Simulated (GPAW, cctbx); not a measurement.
# CaO: what bonding does to one electron reflection, worked out

CaO, Fm-3m (no. 225), a = 4.8376 Å, b = 4.8376 Å, c = 4.8376 Å, α = 90.00°, β = 90.00°, γ = 90.00°.

| atom | mult. | x | y | z |
| --- | --- | --- | --- | --- |
| Ca1 | 4 | 0 | 0 | 0 |
| O1 | 4 | 1/2 | 0 | 0 |

The structure was built from the rock-salt structure type, with a starting volume within about 10 % of a database entry's, and then relaxed; it need not be the stable form.

A DFT run (GPAW, PBE, 550 eV, 7×7×7 k-points, Fermi–Dirac width 0.05 eV) gives the static X-ray structure factor of 111 as 34.655 e for the conventional cell; superposed free atoms give 35.801 e. **Problem.** Find the Fourier component V of the crystal potential and the two-beam extinction distance at 300 kV in both cases, then the holographic phase shift per nanometre.

## 1. Geometry

The cell volume is Ω = 113.21 Å³ and d(111) = 2.7930 Å, so g = 1/d = 0.3580 Å⁻¹.

## 2. The nuclei

Electrons feel nuclei as well as electrons, so the nuclear charges are summed with the same phases.

Phase sums Σ exp(2πi h·x), turned so that the total is real and positive: Ca +4.000, O -4.000. Then F_Z = 20 × (+4.000) + 8 × (-4.000) = 48.00 e. The electron term has the same sign for this reflection.

## 3. Mott–Bethe

Poisson's equation, term by term, gives V = (e/4πε₀)(F_Z − F)/(πΩg²), with e/4πε₀ = 14.3996 V Å.

The prefactor is 14.3996 × 2.7930²/(π × 113.21) = 0.31583 V per electron. Free atoms: (48.00 − 35.801) × 0.31583 = 3.853 V. Crystal: (48.00 − 34.655) × 0.31583 = 4.215 V. F changes by -3.20 % and V by +9.4 %: the same 1.15 e is measured against F_Z − F = 12.2 e in place of F = 35.8 e.

## 4. Extinction distance

In the two-beam case ξ = 1/(λU) with U = 2γm₀eV/h², that is ξ = 150.41 V Å²/(γλV).

At 300 kV, λ = 0.01969 Å and γ = 1.5871. Free atoms: ξ = 1249 Å. Crystal: ξ = 1142 Å. The thickness fringes go as sin²(πt/ξ), so the two patterns slip by a quarter of a period when t|1/ξ₁ − 1/ξ₀| = 1/4, at t ≈ 333 nm. Thermal motion, absorption and many-beam coupling, left out here, change a real pattern.

## 5. Phase shift

A slab run (normal [001], unrelaxed) gives a mean inner potential of 12.17 V; free atoms give 19.27 V. The phase shift is φ = C_E V₀ t, with C_E = (2π/λE)(E + m₀c²)/(E + 2m₀c²).

C_E = 6.526 × 10⁻³ rad/(V nm). The shift is 0.0794 rad/nm in the crystal and 0.1257 rad/nm for free atoms. A sample 50 nm thick gives φ = 3.97 rad; read with the free-atom value it would seem 31.6 nm thick.

## 6. Answer

V(111) is 4.21 V against 3.85 V, and ξ is 1142 against 1249 Å. The phase shift is 0.079 rad/nm, and free atoms would misjudge a thickness by -37 %. Limits: static atoms, two beams.

Wall times in the study that this comes from, which may hold more runs than are used here (CaO), on shared hosts:

| program | run | level | atoms | k-mesh | cutoff | hardware | wall time |
| --- | --- | --- | --- | --- | --- | --- | --- |
| GPAW | relaxation | PBE | 2 | 5×5×5 | 900 eV | 4 MPI ranks of Arm Neoverse V1 | 9.2 s |
| GPAW | SCF and density | PBE | 2 | 7×7×7 | 550 eV | 4 MPI ranks of Arm Neoverse V1 | 5.1 s |
| cctbx | structure factors | – | – | – | – | 1 thread of Arm Neoverse V1 | 0.39 s |
| GPAW | slab of the crystal | PBE | – | 4×4×1 | 550 eV | 4 MPI ranks of Arm Neoverse V1 | 58 s |

Each time is that of one step. Some steps read the files of earlier runs, which need not all be listed here.
